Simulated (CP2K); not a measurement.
# Core excitations of phenolate, part 2 of 2

Where do the core excitations of phenolate lie (O K edge), and which settings decide that?

CP2K 2026.2; core excitations of phenolate by linear-response TDDFT with core-valence separation.

So far. Step 4 (GW2X correction, O K edge): Against PBEh(45%) in aug-cc-pVDZ, the leading line moves by +4.03 eV, to 531.64 eV. Step 5 (Another functional, O K edge): Against PBEh(45%) in aug-cc-pVDZ, the leading line moves by -8.41 eV, to 519.20 eV; the strength of O1's goes from 0.0253 to 0.0181. The next line of O1 over the strength cut lies 2.10 eV higher, against 2.98.

### Step 6. Another basis, O K edge

Level of this step: core excitations by linear-response TDDFT with core-valence separation, all-electron GAPW, PBEh(45%) (CP2K).

Changed: basis from aug-cc-pVDZ to pc-1.

Contents of run.inp:

```
&GLOBAL
  PROJECT mol
  RUN_TYPE ENERGY
  PRINT_LEVEL LOW
  PREFERRED_DIAG_LIBRARY SCALAPACK
&END GLOBAL
&FORCE_EVAL
  &DFT
    BASIS_SET_FILE_NAME EMSL_BASIS_SETS
    POTENTIAL_FILE_NAME POTENTIAL
    AUTO_BASIS RI_XAS MEDIUM
    CHARGE -1
    &MGRID
      CUTOFF 300
      REL_CUTOFF 50
      NGRIDS 5
    &END MGRID
    &QS
      METHOD GAPW
    &END QS
    &POISSON
      PERIODIC NONE
      PSOLVER WAVELET
    &END POISSON
    &SCF
      SCF_GUESS ATOMIC
      EPS_SCF 1.0E-07
      MAX_SCF 60
    &END SCF
    &XC
      &XC_FUNCTIONAL
        &HYB_GGA_XC_PBEH
          _BETA 0.45
        &END HYB_GGA_XC_PBEH
      &END XC_FUNCTIONAL
      &HF
        FRACTION 0.45
        &MEMORY
          MAX_MEMORY 6000
        &END MEMORY
      &END HF
    &END XC
    &XAS_TDP
      &DONOR_STATES
        DEFINE_EXCITED BY_INDEX
        ATOM_LIST 1
        STATE_TYPES 1s
        N_SEARCH 7
        LOCALIZE
      &END DONOR_STATES
      TAMM_DANCOFF T
      N_EXCITED 30
      GRID O 150 200
      &KERNEL
        RI_REGION 3
        &XC_FUNCTIONAL
          &HYB_GGA_XC_PBEH
            _BETA 0.45
          &END HYB_GGA_XC_PBEH
        &END XC_FUNCTIONAL
        &EXACT_EXCHANGE
          FRACTION 0.45
        &END EXACT_EXCHANGE
      &END KERNEL
    &END XAS_TDP
    &LOCALIZE
    &END LOCALIZE
  &END DFT
  &SUBSYS
    &CELL
      ABC 13 13 13
      PERIODIC NONE
    &END CELL
    &TOPOLOGY
      &CENTER_COORDINATES
      &END CENTER_COORDINATES
    &END TOPOLOGY
    &COORD
      O     2.567462    0.939021    0.213675
      C     1.368360    0.496904    0.113582
      C     0.309197    1.237205   -0.545512
      C    -0.993171    0.755939   -0.646328
      C    -1.361260   -0.493522   -0.111453
      C    -0.363344   -1.248010    0.534650
      C     0.945734   -0.785100    0.647007
      H     0.577022    2.209820   -0.967109
      H    -1.748794    1.364803   -1.155671
      H    -2.385005   -0.863177   -0.192556
      H    -0.621648   -2.225529    0.957855
      H     1.705447   -1.388354    1.151859
    &END COORD
    &KIND O
      BASIS_SET pc-1
      POTENTIAL ALL
    &END KIND
    &KIND C
      BASIS_SET pc-1
      POTENTIAL ALL
    &END KIND
    &KIND H
      BASIS_SET pc-1
      POTENTIAL ALL
    &END KIND
  &END SUBSYS
&END FORCE_EVAL
```

Command:

```
> OMP_NUM_THREADS=2 cp2k.psmp -i run.inp -o run.out
```

Numbers of over 12 decimals in the logs are rounded to 6 here.

The program printed:

```text
 [... SCF ...]
 Total energy:                                              -306.498410
 [...]
  # Start of calculations for donor state of type 1s for atom   1 of kind O
    The following localized MO(s) have been associated with the donor state(s)
    based on the overlap with the components of a minimal STO basis:
                                             Spin   MO index     overlap(sum)
                                                1          1          0.99846
    The next best overlap for spin 1 is 0.00000 for MO with index    1
    Mulliken population analysis retricted to the associated MO(s) yields:
                                                  Spin  MO index     charge
                                                     1         1      0.999
    Calculations done:
    First singlet XAS excitation energy (eV):                526.746122
  !===========================================================================!
  !     End of TDDFPT driven X-rays absorption spectroscopy calculations      !
  !===========================================================================!
 ENERGY| Total FORCE_EVAL ( QS ) energy [hartree]           -306.498410
```

Wall time 35 s (2 threads of Arm Neoverse V1, shared host); peak memory 1.2 GiB.

Against PBEh(45%) in aug-cc-pVDZ, the leading line moves by -0.86 eV, to 526.75 eV; the strength of O1's goes from 0.0253 to 0.0276. The next line of O1 over the strength cut lies 2.77 eV higher, against 2.98.

```
            atom  energy (eV)  states  strength, one atom
O1 (bonded to C)       526.75       1              0.0276
                       529.52       1              0.0025
                       531.24       1              0.0036
                       532.62       1              0.0028
```

### Step 7. Another input, O K edge

In this try the input is made faulty on purpose, to show what that does.

Contents of run.inp:

```
&GLOBAL
  PROJECT mol
  RUN_TYPE ENERGY
  PRINT_LEVEL LOW
  PREFERRED_DIAG_LIBRARY SCALAPACK
&END GLOBAL
&FORCE_EVAL
  &DFT
    BASIS_SET_FILE_NAME EMSL_BASIS_SETS
    POTENTIAL_FILE_NAME POTENTIAL
    AUTO_BASIS RI_XAS MEDIUM
    CHARGE -1
    &MGRID
      CUTOFF 300
      REL_CUTOFF 50
      NGRIDS 5
    &END MGRID
    &QS
      METHOD GAPW
    &END QS
    &POISSON
      PERIODIC NONE
      PSOLVER WAVELET
    &END POISSON
    &SCF
      SCF_GUESS RESTART
      EPS_SCF 1.0E-07
      MAX_SCF 60
    &END SCF
    &XC
      &XC_FUNCTIONAL
        &HYB_GGA_XC_PBEH
          _BETA 0.45
        &END HYB_GGA_XC_PBEH
      &END XC_FUNCTIONAL
      &HF
        FRACTION 0.45
        &MEMORY
          MAX_MEMORY 6000
        &END MEMORY
      &END HF
    &END XC
    &XAS_TDP
      &DONOR_STATES
        DEFINE_EXCITED BY_INDEX
        ATOM_LIST 1
        STATE_TYPES 1s
        N_SEARCH 7
        LOCALIZE
      &END DONOR_STATES
      TAMM_DANCOFF T
      N_EXCITED 30
      GRID O 10 15
      &KERNEL
        RI_REGION 3
        &XC_FUNCTIONAL
          &HYB_GGA_XC_PBEH
            _BETA 0.45
          &END HYB_GGA_XC_PBEH
        &END XC_FUNCTIONAL
        &EXACT_EXCHANGE
          FRACTION 0.45
        &END EXACT_EXCHANGE
      &END KERNEL
    &END XAS_TDP
    &LOCALIZE
    &END LOCALIZE
  &END DFT
  &SUBSYS
    &CELL
      ABC 13 13 13
      PERIODIC NONE
    &END CELL
    &TOPOLOGY
      &CENTER_COORDINATES
      &END CENTER_COORDINATES
    &END TOPOLOGY
    &COORD
      O     2.567462    0.939021    0.213675
      C     1.368360    0.496904    0.113582
      C     0.309197    1.237205   -0.545512
      C    -0.993171    0.755939   -0.646328
      C    -1.361260   -0.493522   -0.111453
      C    -0.363344   -1.248010    0.534650
      C     0.945734   -0.785100    0.647007
      H     0.577022    2.209820   -0.967109
      H    -1.748794    1.364803   -1.155671
      H    -2.385005   -0.863177   -0.192556
      H    -0.621648   -2.225529    0.957855
      H     1.705447   -1.388354    1.151859
    &END COORD
    &KIND O
      BASIS_SET aug-cc-pVDZ
      POTENTIAL ALL
    &END KIND
    &KIND C
      BASIS_SET aug-cc-pVDZ
      POTENTIAL ALL
    &END KIND
    &KIND H
      BASIS_SET aug-cc-pVDZ
      POTENTIAL ALL
    &END KIND
  &END SUBSYS
&END FORCE_EVAL
```

The program printed:

```text
 [... SCF ...]
 Total energy:                                              -306.606361
 [...]
  # Start of calculations for donor state of type 1s for atom   1 of kind O
    The following localized MO(s) have been associated with the donor state(s)
    based on the overlap with the components of a minimal STO basis:
                                             Spin   MO index     overlap(sum)
                                                1          1          0.99559
    The next best overlap for spin 1 is 0.00000 for MO with index    1
    Mulliken population analysis retricted to the associated MO(s) yields:
                                                  Spin  MO index     charge
                                                     1         1      0.996
    Calculations done:
    First singlet XAS excitation energy (eV):                527.604220
  !===========================================================================!
  !     End of TDDFPT driven X-rays absorption spectroscopy calculations      !
  !===========================================================================!
 ENERGY| Total FORCE_EVAL ( QS ) energy [hartree]           -306.606361
```

The job ended after 22 s (2 threads; peak memory 1.9 GiB).

The input has a fault: the atomic grid of the kernel is far too coarse. Against PBEh(45%) in aug-cc-pVDZ, the leading line moves by -0.01 eV, to 527.60 eV.

```
            atom  energy (eV)  states  strength, one atom
O1 (bonded to C)       527.60       1              0.0253
                       530.59       1              0.0028
                       530.60       1              0.0031
                       530.99       1              0.0019
```

### Step 8. The O K edge level by level

```
           level  exact exchange (%)  O1 (eV)
            PBE0                  25   519.20
       PBEh(45%)                  45   527.61
PBEh(45%) + GW2X                  45   531.64
```

Leading lines.

### Step 9. Summary of results

| Item | Value |
| --- | --- |
| O 1s ionisation energy, PBEh(45%) + GW2X | O1 529.97 eV |
| O K edge, leading lines, PBEh(45%) + GW2X | O1 531.64 eV |

What this shows: At the O K edge the leading line of O1 moves from 519.2 eV (PBE0) to 527.6 eV (PBEh(45%)); with GW2X it lies at 531.6 eV (PBEh(45%)). Lines are vertical, at one geometry, with no vibrational structure. GW2X ionisation energies and lines can be off by 1 to 2 eV either way, and a good line position may hide errors that cancel. These values hold no scalar relativity, about 0.4 eV for O 1s. Rydberg lines, and the discretised continuum above threshold, depend on the basis and the box. The ion (charge -1) is isolated, with no counter-ion or solvent. In an isolated anion many lines lie above the ionisation threshold and are held only by the finite basis.

[Banner, clock and machine lines of the logs are left out without a mark of their own.]

[Logs are printed without paths, hosts, clocks, repeated set-up lines and the standing remarks that a program may print on its own settings, such as how far it seeks lower states.]

[Hosts, paths, dates, database ids (printed as entryN), source tags and the programs' standing remarks are cut or masked in the printed files.]
